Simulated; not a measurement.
# TiS2 (model cell, started as fluorite): following an unstable mode, part 3 of 3

Aim: this structure of TiS2 (model cell, started as fluorite) is to be tested for unstable modes, and one is followed downhill.

DFT PBE, scalar-relativistic, plane waves, PAW.

So far. Step 5 (Energy along the mode, all amplitudes (two of the runs …): The lowest of the steps tried is at 0.32 Å, 85.9 meV/atom below the parent; the bottom of the well need not coincide with a step. Step 7 (The new phase in its own primitive cell): The largest force component left is 0.46 meV/Å and the pressure is -0.002 GPa, within the tolerances set. The cell now holds 18.31 Å³/atom. The relaxed cell has a = 4.227, c = 6.148 Å (conventional setting).

The structure was built from a prototype and need not be the compound's stable phase.

## 8. Modes of the new phase, k-mesh 8×8×6

A relaxed structure may still be a saddle point, so its zone-centre modes are computed. No field response is asked, since the mesh shows no gap.

Input file input.yaml:

```yaml
crystal:
  lattice:
    - [4.2267282865, 0.0, 0.0]
    - [0.0, 4.2267282865, 0.0]
    - [0.0, 0.0, 6.1479525073]
  atoms:
    - { symbol: Ti, position: [0.0, 0.0, 0.0] }
    - { symbol: Ti, position: [0.5, 0.5, 0.5] }
    - { symbol: S, position: [0.0, 0.5, 0.8087857165] }
    - { symbol: S, position: [0.5, 0.0, 0.1912142835] }
    - { symbol: S, position: [0.0, 0.5, 0.3087857165] }
    - { symbol: S, position: [0.5, 0.0, 0.6912142835] }
kpoints:
  mp_grid: { grid: [8, 8, 6] }
hamiltonian:
  xc: pbe
scf:
  occupations: { method: methfessel_paxton, width: 0.15 }
output:
  eigenvalues: true
phonons:
  method: dfpt
```

Command:

```sh
dft run input.yaml --threads 4 --pin off --max-ram 7168MiB --backend cpu --events-out ev --progress --plain --runs-dir out
```

Numbers of over 12 decimals in the logs are rounded to 6 here.

What it wrote:

```text
zone centre: on kpoints.mp_grid the ground state, and the responses unless they are solved on pairs of k-points, stand on 100 of the mesh's 384 k-points, reduced under 4 symmetry operations, with k and −k counted as one. Each operation leaves every solved displacement unchanged or reverses it
[...]
Crystal: 6 atoms, lattice volume = 109.835 Å³
Basis set: ecut = 420 eV, 2137 PW (Γ), exchange–correlation on 60×60×96 points (8 copies of the dense FFT grid, shifted against one another)
Bands: 30, of which v1, the nominal top of the filled ones, is band 24 counted from 1 (23 counted from 0)
Symmetry: 16 space group operations
k-points: 100 of 384 (irreducible under 4 space group operations, time reversal used)
[...]
SCF iter   1: F=—  HF=-8613.319773 eV  |F-HF|=—  |Δ(HF+E_count)|=         —  Δρ=8.87e-3  dr2=1.33e-1  ethr=1.77e-3  ⟨swp⟩=5.0  Hψ=12355  notcnv=0
[...]
SCF iter   9: F=-8613.304709 eV  HF=-8613.304709 eV  |F-HF|=0.00e0  |Δ(HF+E_count)|=  1.56e-10  S|Δr|=    0.00e0  Δρ=7.66e-8  dr2=8.71e-12  ethr=1.00e-12  ⟨swp⟩=5.7  Hψ=12879  notcnv=0
SCF 1 converged in 9 iterations: F = -8613.304709 eV  dr2 = 8.71e-12
[...]
DFPT response loops at Γ: preconditioner auto → Kerker (q_TF=auto, 2.377 Å⁻¹) (partly filled bands, converged f_vac=0.011); β = 1.00, the filter's whole step (`scf.mixing.beta` (0.50) is not read by the response loops under this deck's `scf.mixing.preconditioner`; to damp them name `kerker` or `kerker_dos`, under which they read `scf.mixing.beta`, and type it under 1.00, their step now; both keys bind the ground state too); Broyden in place of MSR1
SCF converged after 9 iterations
[...]
Free energy (F): -8613.304709 eV
[...]
Internal energy: -8613.320130 eV  (E = F + TS)
E sigma→0 (E₀):  -8613.308564 eV
Entropy (-TS):   0.015421 eV (2.570 meV/atom)
Fermi energy:    9.126847 eV
[...]
--- Band table (eV; the first three rows and the last of 100) ---
  k-point 0: bands = [... 20 lower, 7.6013, 8.5779, 8.8072, 8.8072, 8.9299, 9.1246, 9.4854, 10.7836, ... 2 higher]
  k-point 1: bands = [... 20 lower, 7.1453, 8.2524, 8.8323, 8.8323, 8.9637, 9.1971, 9.4442, 10.3704, ... 2 higher]
  k-point 2: bands = [... 20 lower, 6.9520, 7.3730, 8.8822, 8.8822, 9.0582, 9.3349, 9.3980, 9.9979, ... 2 higher]
  k-point 99: bands = [... 20 lower, 6.8722, 6.8722, 8.4442, 8.4442, 9.9145, 9.9145, 10.0898, 10.0898, ... 2 higher]
--- Phonons (Γ-DFPT): 5 representative perturbations + reference, on 100 of 384 k-points (Σ response iterations 15) ---
  k mesh reduced under 4 symmetry operations, with k and −k counted as one. Each operation leaves every solved displacement unchanged or reverses it
  ASR residual: 7.988e-5 → 0.000e0 eV/Å²; symmetrization residual: 2.941e-6 eV/Å²
  ASR residual per site (eV/Å²): 5.31e-5 5.31e-5 7.99e-5 7.99e-5 7.99e-5 7.99e-5
  Γ frequencies (cm⁻¹): -135.81 -135.81 -112.02 -112.02 0.00 0.00 0.00 154.88 154.88 174.64 177.11 241.79 272.85 272.85 288.87 312.23 376.90 376.90
  non-analytic LO–TO correction: not included (Born effective charges unavailable; polar crystals: no LO–TO splitting at Γ)
```

Run time: 54 s. Hardware: 4 threads of Arm Neoverse V1, shared host; peak memory 1.5 GiB; 3.4 min of CPU time.

This step gave:

```yaml
sum_rule_residual_before_enforcement: 7.99e-5 eV/Å²
point_group: 4/mmm
highest_optical_mode_at_the_zone_centre_no_lo_to_term: 376.9 cm⁻¹
lowest_optical_zone_centre_mode: -135.8 cm⁻¹
```

Patterns of degenerate modes are one choice out of their space. The modes at Γ (shares of kinetic energy by element, %) (negative means imaginary):

```csv
mode,frequency (cm⁻¹),symmetry,Ti %,S %
1,-135.8,Eg,64,36
2,-135.8,Eg,64,36
3,-112.0,Eu,24,76
4,-112.0,Eu,24,76
5,0.0,acoustic,43,57
6,0.0,acoustic,43,57
7,0.0,acoustic,43,57
8,154.9,Eg,27,73
9,154.9,Eg,27,73
10,174.6,A1g,0,100
11,177.1,B1g,52,48
12,241.8,A2u,57,43
13,272.9,Eu,33,67
14,272.9,Eu,33,67
15,288.9,B2u,0,100
16,312.2,B1g,48,52
17,376.9,Eg,9,91
18,376.9,Eg,9,91
```

Displacements in mode 2 (-135.8 cm⁻¹), the largest set to 1:
```
Ti1 -1.00 -0.21  0.00
Ti2  1.00  0.21  0.00
S3  -0.86 -0.07  0.00
S4  -0.32 -0.18  0.00
S5   0.32  0.18  0.00
S6   0.86  0.07  0.00
```

Displacements in mode 16 (312.2 cm⁻¹), the largest set to 1:
```
Ti1  0.00  0.00  1.00
Ti2  0.00  0.00 -1.00
S3   0.00  0.00 -0.90
S4   0.00  0.00 -0.90
S5   0.00  0.00  0.90
S6   0.00  0.00  0.90
```

Before it was imposed, the acoustic sum rule was missed by 8.0e-5 eV/Å². Small misses are needed for a sound result but don't prove that mesh and cutoff are converged. The lowest optical mode is imaginary, 135.8i cm⁻¹, so the energy falls along it.

## 9. What came out

```
unstable mode of the parent                                                      : q = (0, -0.5, -0.5), 265i cm⁻¹
depth at the lowest point sampled                                                : 85.9 meV/atom
largest atomic shift at that point                                               : 0.32 Å
space group reached (within 0.01 Å)                                              : P4_2/nmc
energy gained over the parent (first relaxation, on the mesh of the frozen mode) : 91.3 meV/atom
volume per atom, phase reached                                                   : 18.3 Å³
lowest optical zone-centre mode, phase reached                                   : -136 cm⁻¹
highest optical mode at the zone centre (no LO-TO term), phase reached           : 377 cm⁻¹
```

In words: Along this mode the structure falls into P4_2/nmc, 91.3 meV/atom below the parent. At the parent's cell the well is 85.89 meV/atom deep on the steps tried, with its lowest point at a shift of 0.32 Å. Relaxing atoms and cell changes the gain by +5.41 meV/atom against the lowest step (energies at zero smearing). The new phase still has an imaginary mode at the zone centre of its cell, so it is a saddle point on the way to a lower structure. Of the 2 patterns followed to their end from this parent, this one reaches the lowest energy. Each path keeps the symmetry of its pattern, so a lower phase may lie along a pattern not tried. With no gap, or one that is small against the smearing, the frequencies hang on the k mesh and the smearing, most of all near Kohn anomalies. A semilocal functional can close a gap that the real compound would have, so the metallic treatment may be an artefact of the level. The starting cell was built on a prototype and not taken from a measurement, so the phase need not exist.

[Logs are printed without paths, hosts, clocks, repeated set-up lines and the standing remarks that a program may print on its own settings, such as how far it seeks lower states.]

[Hosts, paths, dates, database ids (printed as entryN), source tags and the programs' standing remarks are cut or masked in the printed files.]
